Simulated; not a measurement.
Entries from a set of simulations; values are calculated unless marked as measured.

```xyz
2
Lattice="3.047 0.000 0.000 0.000 3.047 0.000 0.000 0.000 3.486" Properties=species:S:1:pos:R:3 pbc="T T T" subject="Phonons of ZnAg in the L10 ordering" method="DFT PBE, scalar-relativistic, plane waves, PAW" program="unnamed code" settings_of_one_run="cutoff 420 eV, 8×8×6 k-mesh, Methfessel-Paxton occupations, smearing width 0.2 eV, 2×2×2 q-mesh" cost="6 runs, 2.4 min in all on 4 threads of Arm Neoverse V1, shared host (the runs of this entry)" notes="The structure was built from a prototype and need not be the compound’s stable phase. The program’s warnings: eigensolver not converged and vibrations at or below zero. The structure is a hand-built model." phonon_run_of_the_rows_without_a_label_of_their_own="PBE, q 2×2×2, k 8×8×6" softest_mode_on_the_q_mesh="-39.5 cm⁻¹ at q = (0.5, 0, 0.5)" highest_frequency_solved_or_plainly_interpolated="176 cm⁻¹"
Ag    0.000    0.000    0.000
Zn    1.523    1.523    1.743
```

[Logs are printed without paths, hosts, clocks, repeated set-up lines and the standing remarks that a program may print on its own settings, such as how far it seeks lower states.]

[Hosts, paths, dates, database ids (printed as entryN), source tags and the programs' standing remarks are cut or masked in the printed files.]
